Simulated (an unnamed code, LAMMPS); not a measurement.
# A ladder of settings on K+ BF4- in propylene carbonate and diethyl carbonate at 330 K (197 atoms), part 3 of 3

Aim: see how far forces, energy, pressure and gap of K+ BF4- in propylene carbonate and diethyl carbonate at 330 K (197 atoms) move when the settings change, and what each change costs. A setting counts as converged where the r.m.s. difference of forces stays under 1 % of the r.m.s. force.

unnamed code; Kohn-Sham DFT, PBE+D4, PAW (set soft_2), plane waves.

The cell: 55 C, 36 O, 100 H, 1 B, 4 F and 1 K. The network of contacts between molecules at the start is that of the classical potential that made the cell. The density was typed from a rule of thumb and may lie off the real one at this temperature. The Brillouin zone is sampled at Γ only, in a cell whose shortest periodic width is 13 Å.

So far. Step 5 (Spin polarised): Forces differ from the reference by 0.015 meV/Å r.m.s., 0.0017 % of their size. It took 49 s and 17 cycles; the reference's time can't be set against it, since the two runs asked for unlike analyses. The run ended on the unpolarised solution; from a start without moments that doesn't show that none is preferred. Step 6 (Own harder PAW set (1050 eV)): Forces differ from the reference by 10 meV/Å r.m.s., 1.1 % of their size; the gap by +0.0052 eV.

### 7. Support functions medium

With localised support functions most steps grow linearly with size, though the diagonalisation grows faster unless the density matrix is cut; this run measures error and cost at this size. Besides, the program derives a nominal cutoff of 631 eV for this run, against the reference's 420.

This step: Kohn-Sham DFT, PBE+D4, PAW (set soft_2), localised support functions (medium) (unnamed code).

input.yaml

```yaml
crystal:
  lattice:
    - [13.26501, 0.0, 0.0]
    - [0.0, 13.26501, 0.0]
    - [0.0, 0.0, 13.26501]
  atoms:
    [... the 197 atom lines of step 3 ...]
kpoints:
  mp_grid: { grid: [1, 1, 1] }
hamiltonian:
  xc: pbe
  dispersion: d4
scf:
  occupations: { method: fermi_dirac, width: 0.025 }
  eigensolver: { kind: { support_functions: { accuracy: medium } } }
  max_iter: 150
output:
  forces: true
  stress: true
  populations: true
  dos:
    method: { smearing: { sigma: 0.15 } }
    de: 0.1
    projected: { site_lists: { B: [B], C: [C], F: [F], H: [H], K: [K] } }
  eigenvalues: true
```

The run is started by

```bash
> dft run input.yaml --threads 8 --pin off --max-ram 15872MiB --backend cpu --events-out ev --progress --plain --runs-dir out
```

Numbers of over 12 decimals in the logs are rounded to 6 here.

What it wrote:

```text
Warning: scf.eigensolver.kind.support_functions: disabling space-group detection — the functions' gradient is summed over unrotated k-points, so no spatial operation reduces the k-mesh or symmetrises the density; time reversal is kept, so that k and −k are solved as one point where they differ and the mesh holds both, and exact exchange and, on two spinor components, a DFT+U term hold to it where the run has them: [...]
Warning: basis.ecutwfc = 631 eV, auto-derived: no grid that the accuracy of the support functions lays serves the files at the lower one that their records recommend; a deck with other species or settings can derive another value
settings of this run that can trade accuracy for cost: scf.eigensolver.kind.support_functions [...]
[...]
Crystal: 197 atoms, lattice volume = 2334.118 Å³
Basis set: ecut = 631 eV, 84127 PW (Γ), exchange–correlation on 240×240×240 points (8 copies of the dense FFT grid, shifted against one another)
Bands: 346, of which v1, the nominal top of the filled ones, is band 288 counted from 1 (287 counted from 0)
Symmetry: 1 space group operations
k-points: 1
[...]
SCF iter   1: F=—  HF=-40853.909194 eV  |F-HF|=—  |Δ(HF+E_count)|=         —  Δρ=1.32e-1  dr2=6.64e2  ethr=1.00e-1
[...]
SCF iter  14: F=—  HF=-40750.658697 eV  |F-HF|=—  |Δ(HF+E_count)|=   2.65e-3  Δρ=1.21e-5  dr2=4.18e-6  ethr=3.77e-9  κ⁻¹=3.7e-5(r=7)
SCF iter  15: F=-40750.659684 eV  HF=-40750.659685 eV  |F-HF|=8.32e-7  |Δ(HF+E_count)|=   9.88e-4  Δρ=6.66e-6  dr2=1.48e-6  ethr=7.26e-10
SCF 1 converged in 15 iterations: F = -40750.677657 eV  dr2 = 1.48e-6
[...]
output.dos: on the support functions the solved levels are converged up to 4.827 eV from the Fermi level, so that the curves end at 4.013 eV, below the run's highest bands: a larger scf.n_extra_bands or scf.max_iter (beside forces or a stress its default or more) can extend them
SCF converged after 15 iterations
Stability not checked: this state was not tested for a lower state beside it, because the mixer in use, unlike msr1, does not test its closes by its own steps (another_mixer; see scf.mixing.algorithm and scf.lower_state_search)
Free energy (F): -40750.677657 eV
[...]
Internal energy: -40750.677657 eV  (E = F + TS)
E sigma→0 (E₀):  -40750.677657 eV
Fermi energy:    0.534210 eV
[...]
Σ components = -40750.677657   (vs F -40750.677657, Δ=0.00e0)
--- Forces (eV/Å), atoms counted from 1 ---
  atom   1  C      0.90179865    -0.04360417    -0.96468256
  atom   2  C     -1.09267986     0.75454901    -2.02075127
  atom   3  O      0.42302589     0.47153396     0.11737923
  atom   4  C      0.37273834     0.46745718     0.82845101
[...]
atom 197  K     -0.36889155    -0.10591593    -0.04201794
  max |Σ_I F_I| component: 2.41e-3 eV/Å
--- Stress (GPa, compression-positive) ---
        0.790279      -0.014024      -0.000147
       -0.014024       0.809426       0.217580
       -0.000149       0.217580       1.016444
  P = ⅓ Tr σ = 0.8720 GPa (8.720 kbar)
--- Band table (eV) ---
[...]
--- Löwdin populations: 197 sites ---
  site symbol       q [e]
     0      C      4.4521
     1      C      4.0430
     2      O      6.2615
[...]
196      K      8.1405
  spilling = 0.012867 (of n_electrons = 576.000000)
[...]
```

Wall time 3.8 min (8 threads of Intel Xeon Platinum 8259CL at 2.50GHz (Skylake/Cascade Lake), shared host); peak memory 7.1 GiB; 28 min of CPU time.

The program notes that the band table was not solved further than the SCF left it and it switched symmetry off.

Keys that differ from the reference: support_functions.accuracy = "medium" and scf.max_iter = 150.

Forces differ from the reference by 5.7 meV/Å r.m.s., 0.61 % of their size, within a tolerance of 1 %; the energy by -4.3 meV/atom and the pressure by -0.026 GPa. It took 3.8 min and 15 cycles; the reference's time can't be set against it, since the two runs asked for unlike analyses.

### 8. Cost against change

Each row is set against the plane-wave reference (Kohn-Sham DFT, PBE+D4, PAW (set soft_2), plane waves; r.m.s. force component 0.936 eV/Å). Energies are set beside the reference only for runs with its functional, potentials and electron count. Times are for 8 threads of Intel Xeon Platinum 8259CL at 2.50GHz (Skylake/Cascade Lake), shared host. The reference's time includes ELF and grids, which some other runs skip.

```tsv
run	Δ force, r.m.s. (meV/Å)	share of r.m.s. force (%)	Δ energy (meV/atom)	Δ pressure (GPa)	Δ gap (eV)	cycles	time	host memory (GiB)
reference	-	-	-	-	-	11	32 s	3.5
charge -1 (spin polarised)	121	12.9	-	-	-	36	1.7 min	5.8
spin polarised §	0.015	0.0017	0	0	1.0e-4	17	49 s	3.9
own harder PAW set (1050 eV)	10.2	1.09	-	0.0163	0.0052	16	2.8 min	12
support functions medium	5.72	0.611	-4.31	-0.026	-9.0e-4	15	3.8 min	7.1
```

§ No starting moments were typed, so this run doesn't test for magnetism.

### 9. The reference in detail

The comparisons rest on this run, so its electronic structure is set out here.

Neighbours are counted within 1.34 Å (H-C), 1.85 Å (C-C), 1.73 Å (C-O), 3.15 Å (O-K), 1.72 Å (F-B), 3.04 Å (F-K).

Length of the force by element and coordination:

```tsv
element	coordination	atoms	mean length of the force (eV/Å)	spread	least	most
B	all	1	2.22	0	2.22	2.22
C	all	55	1.90	0.820	0.109	4.68
C	3	12	1.75	1.18	0.109	4.68
C	4	43	1.94	0.681	0.49	3.06
F	all	4	1.78	0.350	1.48	2.34
F	1	2	1.48	0.0049	1.48	1.49
F	2	2	2.09	0.249	1.84	2.34
H	all	100	1.05	0.561	0.176	2.62
K	all	1	0.387	0	0.387	0.387
O	all	36	1.66	0.819	0.281	3.60
O	1	8	1.25	0.614	0.281	2.35
O	2	28	1.78	0.831	0.578	3.60
```

Löwdin charges by element and coordination (they lack the spilled electrons, 0.038 e an atom on average):

```tsv
element	coordination	atoms	mean charge (e)	spread	least	most
B	all	1	0.887	0	0.887	0.887
C	all	55	-0.0159	0.425	-0.493	0.717
C	3	12	0.697	0.011	0.676	0.717
C	4	43	-0.215	0.224	-0.493	0.109
F	all	4	-0.395	0.0169	-0.412	-0.367
F	1	2	-0.381	0.0137	-0.395	-0.367
F	2	2	-0.408	0.0042	-0.412	-0.404
H	all	100	0.198	0.0166	0.161	0.237
K	all	1	0.860	0	0.860	0.860
O	all	36	-0.326	0.0759	-0.466	-0.246
O	1	8	-0.439	0.0211	-0.466	-0.403
O	2	28	-0.293	0.051	-0.429	-0.246
```

Density of states as counts of states in windows of 1 eV (from the Fermi level), total and the larger projections:

```tsv
from (eV)	to (eV)	total	C p	H s	C s
-18	-17	0.0	0.0	0.0	0.0
-17	-16	5.3	0.6	0.9	2.9
-16	-15	19.0	1.7	3.3	9.8
-15	-14	13.8	1.4	3.4	7.5
-14	-13	15.1	1.8	2.1	4.1
-13	-12	19.0	3.6	3.5	5.6
-12	-11	26.9	6.7	4.5	6.2
-11	-10	8.8	2.5	1.9	1.8
-10	-9	33.2	13.3	4.7	2.1
-9	-8	37.1	13.7	4.7	1.3
-8	-7	49.1	17.3	5.8	0.8
-7	-6	46.5	22.0	6.4	0.4
-6	-5	70.3	31.6	14.9	0.3
-5	-4	57.5	22.2	13.0	0.3
-4	-3	62.7	11.8	8.3	0.2
-3	-2	29.8	3.3	1.9	0.1
-2	2	0.0	0.0	0.0	0.0
2	3	8.2	3.6	0.5	0.4
3	4	32.0	11.0	5.0	2.2
4	5	36.0	6.7	9.2	4.1
```

Between -26 and -18 eV lie 80 more states.

Not all projections were asked for or kept, so they needn't add up to the total.

The levels nearest the highest filled one (over half full), pooled over k-points and spins:

```tsv
level less the highest filled one (eV)	occupation
-0.290	2
-0.241	2
-0.235	2
-0.213	2
-0.119	2
0	2
4.83	0
4.99	0
5.12	0
5.39	0
5.45	0
5.56	0
```

ELF in the bc plane at fractional x = 0.058, with atoms of H and C and O and F and K within 0.2 Å of it. It is the smooth field of the valence electrons, not physical close to the nuclei.

Values in units of 1e-1, 13 rows by 16 columns, each cell a mean:
```
0.2 2.9 3.8 0.9 2.1 0.9 0.5 3.9 7.5 9.8 4.7 1.0 4.7 3.9 9.3 7.1
0.3 6.2 7.7 2.4 7.9 7.4 0.5 0.2 3.7 7.4 1.9 4.4 9.7 6.4 5.9 3.9
0.3 5.8 7.6 3.0 5.7 3.4 2.7 2.5 0.3 0.1 0.0 0.5 1.9 1.3 3.2 1.5
0.2 4.9 6.7 1.1 1.0 3.6 6.8 4.4 0.6 0.1 0.0 0.1 0.2 0.8 2.2 1.0
0.9 0.4 0.4 0.1 0.8 4.2 4.2 1.9 5.1 4.8 1.0 4.9 2.0 0.1 0.1 0.2
6.0 2.1 0.6 0.2 0.1 1.9 4.2 4.1 9.1 6.3 3.5 9.8 6.7 1.5 0.1 2.0
6.3 6.3 0.5 0.0 0.0 0.6 3.6 7.5 5.1 0.8 1.1 4.5 8.3 8.9 1.2 7.0
5.1 3.4 0.3 0.5 0.1 7.1 9.5 5.3 7.5 3.0 0.3 1.6 5.7 6.1 0.5 3.7
6.3 3.0 0.1 0.5 0.3 2.9 6.0 2.7 2.8 0.8 0.7 0.2 0.2 0.1 0.6 5.3
7.8 5.2 2.4 6.8 5.5 0.7 1.5 5.3 4.7 3.4 4.9 3.8 4.0 2.9 1.2 8.0
3.3 3.0 2.8 7.0 5.4 0.6 3.2 8.8 5.9 4.7 3.8 4.5 6.8 7.5 1.4 2.5
2.4 7.9 5.8 3.6 5.4 3.9 0.3 1.3 5.2 6.0 4.7 6.3 1.7 3.3 0.5 0.0
0.6 3.4 1.7 4.5 7.3 5.9 1.2 7.8 6.5 6.7 1.6 2.8 0.3 0.1 0.9 0.3
```
Columns run along b (13.3 Å), rows up along c (13.3 Å). Atoms in or near the plane, at fractional coordinates: H at (0.72, 0.57), H at (0.81, 0.48), C at (0.47, 0.55), C at (0.47, 0.44), H at (0.30, 0.85), H at (0.54, 0.59), H at (0.40, 0.40), C at (0.55, 0.20), H at (0.58, 0.95), O at (0.02, 0.49), F at (0.28, 0.05), K at (0.01, 0.28).

Electrostatic potential energy in the bc plane at fractional x = 0.058, with atoms of H and C and O and F and K within 0.2 Å of it. With pseudopotentials it is smooth inside the atoms' cores, unlike the true potential.

Ten even steps from '0' (-42 eV) to '9' (6 eV), each cell a mean:
```
9999999999999999999852599999999998899
9999999999999999999983599999999985689
9999989999878999999999999999878888999
9999998998527999999999999999989999999
9999988998889999999999999999999999999
9999889999999888999999999999999999999
9999999999987324899999999999999999999
9999999999985102899999999999999999999
9999999999998657889989999999999999999
8889999999999987545527999866999999999
7789999999999986000578999845899999998
1148999999999998424799999988877899996
0039999999999998413799999999852899995
7789999999999976100599999999999999999
9999999999999853656899999999999999999
6688999999999999999999999999999999987
0147999999999999999999999999999999861
0037999978999999999877888888999999850
3478998302899999876201677424788999975
8899998414899999876101675000667999998
9996477436899999998766777446899999999
9995368644369999999864677689999999999
9999999860017999998634789999999999999
9999999996469999998301799999999999999
```
Columns run along b (13.3 Å; values clipped at the 3rd and 97th percentile), rows up along c (13.3 Å). Atoms in or near the plane, at fractional coordinates: H at (0.72, 0.57), H at (0.81, 0.48), C at (0.47, 0.55), C at (0.47, 0.44), H at (0.30, 0.85), H at (0.54, 0.59), H at (0.40, 0.40), C at (0.55, 0.20), H at (0.58, 0.95), O at (0.02, 0.49), F at (0.28, 0.05), K at (0.01, 0.28).

Mean Löwdin charges: B +0.89, C -0.02, F -0.39, H +0.20, K +0.86, O -0.33 e (they miss 1.3 % of the electrons, so they add up to more than the cell's charge).

### 10. Local order

Bonds and neighbours are counted at the geometry of the runs.

Density 1.04 g/cm³, 11.85 Å³ an atom.

g(r), total and by pair (bins of 0.2 Å):

```tsv
r (Å)	total	H-H	H-C	H-O	H-F	H-B	H-K
1.00	2.27	0.00	8.00	0.00	0.00	0.00	0.00
1.20	2.11	0.00	6.10	0.00	0.00	0.00	0.00
1.40	1.43	0.00	0.00	0.00	0.00	0.00	0.00
1.60	0.47	0.47	0.00	0.00	0.00	0.00	0.00
1.80	0.99	3.85	0.00	0.00	0.00	0.00	0.00
2.00	0.69	0.15	0.95	2.04	0.00	0.00	0.00
2.20	1.52	0.53	2.88	0.77	0.00	0.00	0.00
2.40	1.18	1.80	0.32	0.84	0.78	0.00	0.00
2.60	0.91	1.24	0.59	1.65	0.97	0.00	1.30
2.80	0.66	0.93	0.49	1.03	0.88	0.00	0.00
3.00	0.72	1.14	0.52	0.92	1.32	0.00	1.01
3.20	0.77	0.76	0.88	0.96	0.43	1.81	0.00
3.40	0.84	0.53	0.94	1.24	0.97	0.77	0.00
3.60	0.77	0.59	0.95	0.76	1.28	1.43	0.74
3.80	0.94	0.84	0.89	1.46	0.82	3.25	1.94
4.00	0.94	0.83	0.83	1.07	1.58	0.60	0.60
4.20	0.99	0.82	0.97	1.17	1.82	1.08	0.51
4.40	1.08	1.13	0.98	1.07	0.85	1.41	0.50
4.60	1.12	1.14	1.11	1.10	1.41	1.77	0.87
4.80	1.03	1.04	1.02	0.95	1.30	2.82	1.64
5.00	1.04	0.97	1.12	0.91	1.02	0.38	0.74
5.20	1.08	0.95	1.19	1.03	1.20	0.67	1.38
5.40	1.08	1.15	1.03	1.01	0.56	1.27	0.95
5.60	0.99	1.02	0.94	0.91	1.42	0.92	1.48
5.80	1.08	1.07	1.18	1.02	1.38	0.83	0.55
6.00	0.97	0.97	0.97	0.91	0.58	0.26	1.02
6.20	1.01	0.97	1.10	0.91	0.48	1.46	1.45
6.40	1.04	1.10	1.06	1.02	1.02	0.45	2.02
```

Bonds by pair of elements; cutoffs follow the first minimum of g(r), held within bounds set by covalent radii, and pairs that aren't listed don't count as bonded:

```tsv
pair A-B	cutoff (Å)	bonds	mean length (Å)	spread (Å)	shortest (Å)	B about A	A about B
H-C	1.34	100	1.09	0.032	1.02	1	1.82
C-C	1.85	24	1.50	0.028	1.44	0.873	0.873
C-O	1.73	60	1.36	0.078	1.21	1.09	1.67
O-K	3.15	4	2.79	0.213	2.52	0.111	4
F-B	1.72	4	1.42	0.026	1.39	1	4
F-K	3.04	2	2.77	0.185	2.58	0.5	2
```

How many atoms have how many bonded neighbours:

```tsv
element	mean	1	2	3	4	6
B	4	0	0	0	1	0
C	3.78	0	0	12	43	0
F	1.5	2	2	0	0	0
H	1	100	0	0	0	0
K	6	0	0	0	0	1
O	1.78	8	28	0	0	0
```

Rings of the network by King's shortest-path rule, up to 12 atoms, one path for each pair of neighbours; H, halogens, alkali and alkaline-earth atoms are left out, and the last column divides by all other atoms, bonded or not:

```tsv
ring size (atoms)	rings	per network atom
5	5	0.054
```

By these cutoffs all B atoms have 4, 78 % of C atoms have 4, 50 % of F atoms have 1 and as many 2 and all H atoms have 1 bonded neighbour. All rings counted have 5 atoms.

A closer look about C157, which bears the longest force: 8 atoms, nearest first, numbered in the order of the input, with positions taken from that point.

```tsv
atom	x	y	z	distance (Å)	bonds	Löwdin charge (e)	Fx	Fy	Fz (eV/Å)
C157	0.00	0.00	0.00	0.00	3	0.70	2.66	3.39	-1.83
O158	0.46	1.18	0.05	1.26	2	-0.43	-1.68	-3.08	0.81
O156	0.57	-1.08	0.57	1.35	2	-0.25	-0.51	0.17	0.22
O159	-0.87	-0.36	-0.98	1.36	2	-0.27	-0.88	1.57	0.27
C155	-0.28	-2.15	0.18	2.18	4	-0.08	-1.24	-1.76	0.43
C154	-0.83	-1.76	-1.17	2.27	4	0.10	2.81	-0.76	0.94
H165	-1.18	-2.08	0.77	2.51	1	0.20	-0.25	-0.45	1.20
H162	1.08	-1.50	-1.95	2.68	1	0.19	-0.26	-0.61	-0.45
```

The column of bonds counts only the pairs H-C within 1.34 Å, C-C within 1.85 Å, C-O within 1.73 Å, O-K within 3.15 Å, F-B within 1.72 Å, F-K within 3.04 Å; other neighbours, such as metal atoms beside each other in a compound, aren't counted, and periodic images can show an atom twice.

### 11. What came out

| Quantity | Value |
| --- | --- |
| free energy per atom | -206.8519 eV/atom |
| pressure | 0.898 GPa |
| r.m.s. force component | 0.9356 eV/Å |
| gap (highest filled to lowest empty level) | 4.827 eV |
| wall time of the 5 DFT runs | 9.7 min |

What this shows: No finished run tests a higher cutoff or a denser k-mesh on its own, so convergence there is open. Of the numerical variants, support functions medium (0.61 %) stays within 1 % of the reference. The change to own harder PAW set (1050 eV) moves the forces by 10 meV/Å r.m.s. (1.1 %). Left aside here: spin polarised (0.015 meV/Å). At 197 atoms the run with support functions medium takes roughly 7.2 times the time of plane waves (whose run also made extra analyses, so the like-for-like ratio is larger), in 15 SCF cycles against 11. In energy the support functions at preset levels lie below plane waves at 420 eV. Their grid holds more waves than that cutoff, so part of the difference is likely the reference's own basis error.

Filled and empty levels are parted by 4.83 eV (at Γ alone); a semilocal functional tends to put such gaps too low. In a disordered cell it changes from sample to sample and from frame to frame. With the cutoffs above, all B atoms have 4, 78 % of C atoms have 4, 50 % of F atoms have 1 and as many 2 and all H atoms have 1 bonded neighbour.

**Limits.** In the spin-polarised runs the search for a state of lower energy was switched off. The force components of 0.94 eV/Å r.m.s. come partly from thermal motion and partly from the difference between the classical potential and DFT, above all in bond lengths inside molecules. The pressure of a single frame lacks the kinetic term. Charged cells carry a uniform neutralising background, with no correction for images.

[Logs are printed without paths, hosts, clocks, repeated set-up lines and the standing remarks that a program may print on its own settings, such as how far it seeks lower states.]

[Hosts, paths, dates, database ids (printed as entryN), source tags and the programs' standing remarks are cut or masked in the printed files.]
